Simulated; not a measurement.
# Simulated STM of Cu(111)-(2x1)-S, hcp site

Wanted: filled- and empty-state images of Cu(111)-(2x1)-S, hcp site.

Main program and level: unnamed code; plane-wave DFT, r2SCAN, built-in PAW, in the first sound run; inputs show where later runs differ.

Report form: the programs' logs are mostly left out.

### Step 1. The starting structure

The cell holds 9 atoms: 8 Cu and 1 S. Cell: a = 5.105 Å, b = 2.553 Å, c = 25.168 Å, α = 90.0°, β = 90.0°, γ = 60.0°. Vacuum lies along c.

### Step 2. Relaxation

The structure is relaxed first, because levels and dipoles at a surface follow the positions of the outer atoms.

Input file input.yaml:

```yaml
crystal:
  lattice:
    - [5.1053109602, 0.0, 0.0]
    - [1.27632774, 2.2106644929, 0.0]
    - [0.0, 0.0, 25.1683128049]
  atoms:
    - { symbol: Cu, position: [0.0, 0.0, 0.3377262539] }
    - { symbol: Cu, position: [0.5, 0.0, 0.3377262539] }
    - { symbol: Cu, position: [0.16666667, 0.33333333, 0.420538101] }
    - { symbol: Cu, position: [0.66666667, 0.33333333, 0.420538101] }
    - { symbol: Cu, position: [0.33333333, 0.66666667, 0.5033499481] }
    - { symbol: Cu, position: [0.83333333, 0.66666667, 0.5033499481] }
    - { symbol: Cu, position: [0.0, 0.0, 0.5861617952] }
    - { symbol: Cu, position: [0.5, 0.0, 0.5861617952] }
    - { symbol: S, position: [0.3333333333, 0.6666666667, 0.6622737461] }
kpoints:
  mp_grid: { grid: [6, 12, 1] }
hamiltonian:
  xc: r2scan
scf:
  occupations: { method: fermi_dirac, width: 0.1 }
  convergence: { dr2_threshold: 1.0e-08 }
efield:
  axis: 3
  dipole_correction: true
  ramp_position: 0.97
  ramp_width: 0.06
relax:
  f_tol: 0.015
  max_steps: 90
  constraints: [{ sites: [0, 1, 2, 3] }]
output:
  write_potential: true
  write_density: true
  volumetric_format: npy
```

Started as:

```console
$ dft run input.yaml --threads 4 --pin off --max-ram 6144MiB --backend cpu --events-out ev --progress --plain --runs-dir out
```

The job ended after 4.1 min (4 threads of Arm Neoverse V2, shared host; peak memory 2 GiB; 16 min of CPU time).

The steps of the relaxation:

| step | energy less that of the first step (eV) | largest force component (eV/Å) |
| --- | --- | --- |
| 1 | 0.0000 | 1.0571 |
| 2 | -0.0808 | 0.7003 |
| 3 | -0.1318 | 0.2236 |
| 4 | -0.1348 | 0.1840 |
| 5 | -0.1391 | 0.0052 |

Forces are held to the 2 operations that the run works with; a distortion that breaks them can't arise in this run.

The atoms that moved most (Å):

| atom | dx | dy | dz | length |
| --- | --- | --- | --- | --- |
| S9 | -0.148 | 0.086 | -0.247 | 0.301 |
| Cu7 | -0.027 | 0.016 | -0.122 | 0.126 |
| Cu5 | 0.004 | -0.002 | -0.054 | 0.054 |
| Cu8 | 0.025 | -0.015 | -0.044 | 0.052 |
| Cu6 | -0.008 | 0.005 | -0.044 | 0.045 |

This step gave:

| Item | Value |
| --- | --- |
| energy at zero smearing | -53954.2899 eV |
| work function, upper face | 5.577 eV |
| work function, lower face | 4.865 eV |
| dipole along the normal | -0.04438 e·Å |
| step between the vacuum levels | 0.7116 eV |

The relaxation took 5 steps and lowered the energy by 0.14 eV; the largest force on the free atoms ends at 0.0052 eV/Å.

The work function of the upper face is 5.58 eV.

### Step 3. Band densities for the images

This step: plane-wave DFT, r2SCAN, built-in PAW; Tersoff-Hamann images.

In the Tersoff-Hamann model the current follows the density of the states between the Fermi level and the bias, at the tip's place. That density is a faint tail, so the mesh is dense, empty bands are added and converged tightly, and narrow windows give the spectrum.

Input file input.yaml:

```yaml
crystal:
  lattice:
    - [5.1053109602, 0.0, 0.0]
    - [1.27632774, 2.2106644929, 0.0]
    - [0.0, 0.0, 25.1683128049]
  atoms:
    - { symbol: Cu, position: [0.0, 0.0, 0.3377262539] }
    - { symbol: Cu, position: [0.5, 0.0, 0.3377262539] }
    - { symbol: Cu, position: [0.16666667, 0.33333333, 0.420538101] }
    - { symbol: Cu, position: [0.66666667, 0.33333333, 0.420538101] }
    - { symbol: Cu, position: [0.3344479765, 0.6655520235, 0.5011959394] }
    - { symbol: Cu, position: [0.8311680101, 0.6688319899, 0.5016062042] }
    - { symbol: Cu, position: [-0.0071802982, 0.0071802982, 0.5813260594] }
    - { symbol: Cu, position: [0.5065635876, -0.0065635876, 0.58443314] }
    - { symbol: S, position: [0.2946548602, 0.7053451398, 0.6524499008] }
kpoints:
  mp_grid: { grid: [12, 30, 1] }
hamiltonian:
  xc: r2scan
scf:
  occupations: { method: fermi_dirac, width: 0.05 }
  convergence: { dr2_threshold: 1.0e-09 }
  n_extra_bands: 20
efield:
  axis: 3
  dipole_correction: true
  ramp_position: 0.97
  ramp_width: 0.06
output:
  band_densities:
    - { e_range: [-0.3, 0] }
    - { e_range: [-1.0, 0] }
    - { e_range: [-2.0, 0] }
    - { e_range: [0, 0.3] }
    - { e_range: [0, 1.0] }
    - { e_range: [0, 2.0] }
    - { e_range: [-2.0, -1.8] }
    - { e_range: [-1.8, -1.6] }
    - { e_range: [-1.6, -1.4] }
    - { e_range: [-1.4, -1.2] }
    - { e_range: [-1.2, -1.0] }
    - { e_range: [-1.0, -0.8] }
    - { e_range: [-0.8, -0.6] }
    - { e_range: [-0.6, -0.4] }
    - { e_range: [-0.4, -0.2] }
    - { e_range: [-0.2, 0.0] }
    - { e_range: [0.0, 0.2] }
    - { e_range: [0.2, 0.4] }
    - { e_range: [0.4, 0.6] }
    - { e_range: [0.6, 0.8] }
    - { e_range: [0.8, 1.0] }
    - { e_range: [1.0, 1.2] }
    - { e_range: [1.2, 1.4] }
    - { e_range: [1.4, 1.6] }
    - { e_range: [1.6, 1.8] }
    - { e_range: [1.8, 2.0] }
  band_residual_tolerance: 0.0001
  dos: { projected: true, e_range: [-5, 4] }
  write_potential: true
  write_density: true
  volumetric_format: npy
```

It took 9.2 min on 4 threads; peak memory 4.4 GiB.

This step gave:

```
energy at zero smearing        : -53954.2734 eV
work function, upper face      : 5.536 eV
work function, lower face      : 4.818 eV
dipole along the normal        : -0.04478 e·Å
decay constant at -0.3 V       : 1.398 Å⁻¹
decay constant at -1 V         : 1.453 Å⁻¹
decay constant at -2 V         : 1.474 Å⁻¹
decay constant at +0.3 V       : 1.361 Å⁻¹
decay constant at +1 V         : 1.320 Å⁻¹
decay constant at +2 V         : 1.278 Å⁻¹
step between the vacuum levels : 0.7180 eV
```

Tip height over the top atom over a1 and a2. Constant current at the density 4.214e-05 e/Å^3, sample bias +0.3 V.

Ten even steps from '0' (1.77 Å) to '9' (2.76 Å):
```
67899999887643100134
67899999987643100134
67899999987643100124
67899999987643100124
57899999987653100124
57889999988653100124
56889999998753100124
56789999998754200124
56789999998764200124
56789999998764210124
56788999998764310124
56788999988764310124
56788999988764311124
56788999888764311134
56788999887764311134
67788998887654311134
67888998887654311134
67889998887654211134
67889999887653211134
67889999887643210134
```
Columns: a1 from 0 to 0.95; rows upwards: a2 from 0 to 0.95.

Tip height over the top atom over a1 and a2. Constant current at the density 2.078e-04 e/Å^3, sample bias +2 V.

Ten even steps from '0' (1.88 Å) to '9' (2.76 Å):
```
67899998876542101134
67899999876542100134
67899999887542100124
57899999987642100124
57899999987642100024
56789999987653100023
56789999988653100023
56789999998753200023
46788999998754210023
46778999998764210123
45678999988764311123
56678899988764311123
56678888888764321124
56778888887764321234
56778888887654321234
56778888877654321234
67788888777654321234
67788888776553211235
67888988876543211235
67889998876543211235
```
Columns: a1 from 0 to 0.95; rows upwards: a2 from 0 to 0.95.

Tip height over the top atom over a1 and a2. Constant current at the density 2.896e-05 e/Å^3, sample bias -0.3 V.

Ten even steps from '_' (1.65 Å) to '@' (2.79 Å):
```
##%%%%@@@@@@@@@@%%##**++==--::....::==++
**%%%%@@@@@@@@@@%%####++==--..__..::==++
**##%%@@@@@@@@@@%%%%##**==--..____::--++
**##%%@@@@@@@@@@@@%%##**==--..____..--++
**##%%@@@@@@@@@@@@%%##**++--..____..--==
**##%%@@@@@@@@@@@@%%##**++--..____..::==
++##%%%%@@@@@@@@@@%%%%##++==::____..::==
++**##%%@@@@@@@@@@@@%%##++==::____..::==
++**##%%@@@@@@@@@@@@%%##**==::..__..::==
++**##%%%%@@@@@@@@@@%%##**==--..__..::==
++**##%%%%@@@@@@@@%%%%##**++--....::--==
++**####%%%%@@@@@@%%%%##**++--::..::--==
++**####%%%%%%@@%%%%%%##**++--::..::--==
****####%%%%%%%%%%%%%%##**++--::::::==++
**####%%%%%%%%%%%%%%####**++--::::--==++
**####%%%%%%%%%%%%%%##****==--::::--==++
**##%%%%%%%%%%%%%%####**++==--::::--==++
**##%%%%%%%%%%%%%%####**++==--::::--==++
####%%%%@@@@%%%%%%##****++==::....--==++
##%%%%@@@@@@@@%%%%##**++==--::....::==++
```
Columns: a1 from 0 to 0.95; rows upwards: a2 from 0 to 0.95.

Tip height over the top atom over a1 and a2. Constant current at the density 2.636e-06 e/Å^3, sample bias -2 V.

Values in Å, 12 rows by 16 columns, each cell a mean:
```
3.97 4.03 4.08 4.11 4.13 4.12 4.10 4.07 4.01 3.95 3.88 3.83 3.78 3.79 3.83 3.89
3.97 4.03 4.08 4.12 4.14 4.13 4.11 4.08 4.02 3.95 3.88 3.82 3.77 3.77 3.82 3.88
3.96 4.02 4.08 4.12 4.14 4.14 4.12 4.09 4.03 3.96 3.89 3.82 3.77 3.76 3.80 3.87
3.94 4.01 4.07 4.11 4.14 4.14 4.13 4.10 4.04 3.98 3.90 3.83 3.77 3.76 3.80 3.86
3.93 4.00 4.06 4.10 4.13 4.14 4.13 4.11 4.05 3.99 3.92 3.84 3.78 3.76 3.79 3.85
3.93 3.99 4.05 4.09 4.12 4.14 4.13 4.11 4.06 4.00 3.93 3.85 3.79 3.77 3.80 3.85
3.93 3.99 4.04 4.08 4.11 4.12 4.12 4.10 4.06 4.00 3.94 3.87 3.80 3.79 3.81 3.86
3.94 3.99 4.04 4.08 4.10 4.11 4.11 4.09 4.05 4.00 3.94 3.87 3.81 3.80 3.82 3.87
3.95 4.00 4.04 4.07 4.10 4.10 4.10 4.08 4.04 3.99 3.93 3.87 3.82 3.81 3.83 3.88
3.96 4.01 4.05 4.08 4.10 4.10 4.09 4.06 4.02 3.98 3.92 3.87 3.82 3.81 3.84 3.89
3.97 4.02 4.06 4.09 4.11 4.10 4.09 4.06 4.01 3.96 3.91 3.85 3.81 3.81 3.84 3.90
3.97 4.03 4.07 4.10 4.12 4.11 4.09 4.06 4.01 3.95 3.90 3.84 3.80 3.80 3.84 3.90
```
Columns: a1 from 0 to 0.95; rows upwards: a2 from 0 to 0.95.

Density over a1 and a2. Constant height 4 Å over the top atom, sample bias -1 V.

Values in units of 1e-6 e/Å³, 12 rows by 16 columns, each cell a mean:
```
1.4 1.7 1.9 2.2 2.3 2.2 2.0 1.8 1.5 1.2 1.0 0.9 0.8 0.8 0.9 1.1
1.3 1.6 2.0 2.2 2.3 2.3 2.1 1.9 1.5 1.2 1.0 0.8 0.7 0.8 0.8 1.0
1.3 1.6 1.9 2.2 2.4 2.4 2.3 2.0 1.6 1.3 1.0 0.8 0.7 0.7 0.8 1.0
1.2 1.5 1.9 2.2 2.4 2.4 2.3 2.1 1.7 1.4 1.1 0.9 0.7 0.7 0.8 0.9
1.2 1.5 1.8 2.1 2.3 2.4 2.3 2.1 1.8 1.5 1.2 0.9 0.8 0.7 0.8 0.9
1.2 1.4 1.7 2.0 2.2 2.3 2.3 2.1 1.8 1.5 1.2 1.0 0.8 0.8 0.8 0.9
1.2 1.4 1.7 1.9 2.1 2.2 2.2 2.1 1.8 1.5 1.2 1.0 0.8 0.8 0.8 1.0
1.2 1.4 1.6 1.8 2.0 2.1 2.1 2.0 1.8 1.5 1.3 1.0 0.9 0.8 0.9 1.0
1.2 1.5 1.7 1.8 2.0 2.0 2.0 1.9 1.7 1.5 1.2 1.0 0.9 0.8 0.9 1.0
1.3 1.5 1.7 1.9 2.0 2.0 1.9 1.8 1.6 1.4 1.2 1.0 0.9 0.9 0.9 1.1
1.3 1.6 1.8 2.0 2.1 2.0 1.9 1.7 1.5 1.3 1.1 1.0 0.9 0.8 0.9 1.1
1.4 1.6 1.9 2.1 2.1 2.1 1.9 1.7 1.5 1.3 1.1 0.9 0.8 0.8 0.9 1.1
```
Columns: a1 from 0 to 0.95; rows upwards: a2 from 0 to 0.95.

The local density of states 4 A over the top atom by energy, zero at the Fermi level; values in e/(Å³ eV):

| energy (eV) | mean over the cell | over S (atom 9) | over Cu (atom 7) |
| --- | --- | --- | --- |
| -1.90 | 7.9e-7 | 1.2e-6 | 7.0e-7 |
| -1.70 | 8.8e-7 | 1.3e-6 | 8.1e-7 |
| -1.50 | 1.3e-6 | 2.0e-6 | 1.1e-6 |
| -1.30 | 1.5e-6 | 2.0e-6 | 1.4e-6 |
| -1.10 | 1.3e-6 | 2.0e-6 | 1.2e-6 |
| -0.90 | 1.9e-6 | 3.0e-6 | 1.7e-6 |
| -0.70 | 1.6e-6 | 2.6e-6 | 1.3e-6 |
| -0.50 | 1.3e-6 | 2.2e-6 | 1.2e-6 |
| -0.30 | 1.4e-6 | 2.3e-6 | 1.4e-6 |
| -0.10 | 1.2e-6 | 2.0e-6 | 1.0e-6 |
| 0.10 | 2.7e-6 | 4.4e-6 | 2.2e-6 |
| 0.30 | 2.1e-6 | 3.2e-6 | 1.9e-6 |
| 0.50 | 1.5e-6 | 2.2e-6 | 1.4e-6 |
| 0.70 | 1.5e-6 | 2.4e-6 | 1.5e-6 |
| 0.90 | 2.8e-6 | 3.8e-6 | 2.5e-6 |
| 1.10 | 2.5e-6 | 4.0e-6 | 2.3e-6 |
| 1.30 | 2.0e-6 | 3.0e-6 | 1.6e-6 |
| 1.50 | 2.1e-6 | 3.1e-6 | 2.0e-6 |
| 1.70 | 2.5e-6 | 3.2e-6 | 2.3e-6 |
| 1.90 | 1.5e-6 | 2.0e-6 | 1.5e-6 |

States from 0 to 2 eV. Table of planar mean of the window's density by height over the top atom:

| height over the top atom (Å) | planar mean of the window's density (e/Å³) |
| --- | --- |
| 1.50 | 0.00293 |
| 1.75 | 0.00151 |
| 2.00 | 7.8e-4 |
| 2.25 | 4.0e-4 |
| 2.50 | 2.1e-4 |
| 2.75 | 1.1e-4 |
| 3.00 | 5.6e-5 |
| 3.25 | 2.9e-5 |
| 3.50 | 1.5e-5 |
| 3.75 | 8.1e-6 |
| 4.00 | 4.3e-6 |
| 4.25 | 2.3e-6 |
| 4.50 | 1.2e-6 |
| 4.75 | 6.4e-7 |
| 5.00 | 3.4e-7 |
| 5.25 | 1.8e-7 |
| 5.50 | 9.8e-8 |
| 5.75 | 5.2e-8 |
| 6.00 | 2.8e-8 |
| 6.25 | 1.5e-8 |
| 6.50 | 7.9e-9 |
| 6.75 | 4.1e-9 |
| 7.00 | 2.1e-9 |

Projected DOS per atom over height of the atomic layer and energy from the Fermi level. Layers: Cu2 Cu2 Cu2 Cu2 S from below.

Ten even steps from '_' (0.03 states/eV) to '@' (4.82 states/eV), each cell a mean:
```
__________
__________
__________
__________
__________
__________
__________
__________
__________
__________
________..
________..
______....
**==--::..
@@####++__
%%++****__
@@++++**__
**######__
--====++..
--==--==..
::==++==..
..::::::..
```
Columns: height of the atomic layer (Å) from 8.5 to 16.4 (not evenly spaced); rows upwards: energy from the Fermi level (eV) from -4.97 to 3.92.

Band density in the ca plane at fractional y = 0.666, with atoms of Cu and S within 0.2 Å of it.

Ten steps, logarithmic in the rise over the least value, from '0' (0.00 Å⁻³) to '9' (0.14 Å⁻³), each cell a mean:
```
33333333332234653322221100000000000000000000
33333333332236983332221100000000000000000000
33333223333227983332221100000000000000000000
33333222323324653332222100000000000000000000
33333222333333332333222100000000000000000000
33343222333333322234321111100000000000000000
33332222333333332223211233211000000000000000
23332222333224653221112454432000000000000000
23322222222226984221114554542100000000000000
22322222222237984321124542543100000000000000
23332222222234653321113444542100000000000000
23333222332223333322212344432100000000000000
33343223332223333322321222221000000000000000
33333233332223333322221111110000000000000000
```
Columns run along c (16.0 Å, from fractional 0.30 to 0.94 of the cell), rows up along a (5.1 Å). Atoms in or near the plane, at fractional coordinates: Cu at (0.50, 0.33), Cu at (0.50, 0.83), S at (0.65, 0.29).

Band density in the ca plane at fractional y = 0.666, with atoms of Cu and S within 0.2 Å of it.

Ten steps, logarithmic in the rise over the least value, from '0' (0.00 Å⁻³) to '9' (0.52 Å⁻³), each cell a mean:
```
23332222222234543222321111000000000000000000
23332222222236983222221100000000000000000000
23332222222237983222221100000000000000000000
23332222222224652222221100000000000000000000
23333222332223332233322111100000000000000000
23343222333222222234421223211000000000000000
23332222332222322233222355432000000000000000
22322222222224653222113567653100000000000000
22222222222237984211124667753100000000000000
22222222222237984211125654653100000000000000
22222222222235653222224666653100000000000000
23332222332223333223323566542100000000000000
23343222332222332224422444421000000000000000
23333222332223333223432222210000000000000000
```
Columns run along c (16.0 Å, from fractional 0.30 to 0.94 of the cell), rows up along a (5.1 Å). Atoms in or near the plane, at fractional coordinates: Cu at (0.50, 0.33), Cu at (0.50, 0.83), S at (0.65, 0.29).

(Continued in part 2 of 2.)

[Logs are printed without paths, hosts, clocks, repeated set-up lines and the standing remarks that a program may print on its own settings, such as how far it seeks lower states.]

[Hosts, paths, dates, database ids (printed as entryN), source tags and the programs' standing remarks are cut or masked in the printed files.]
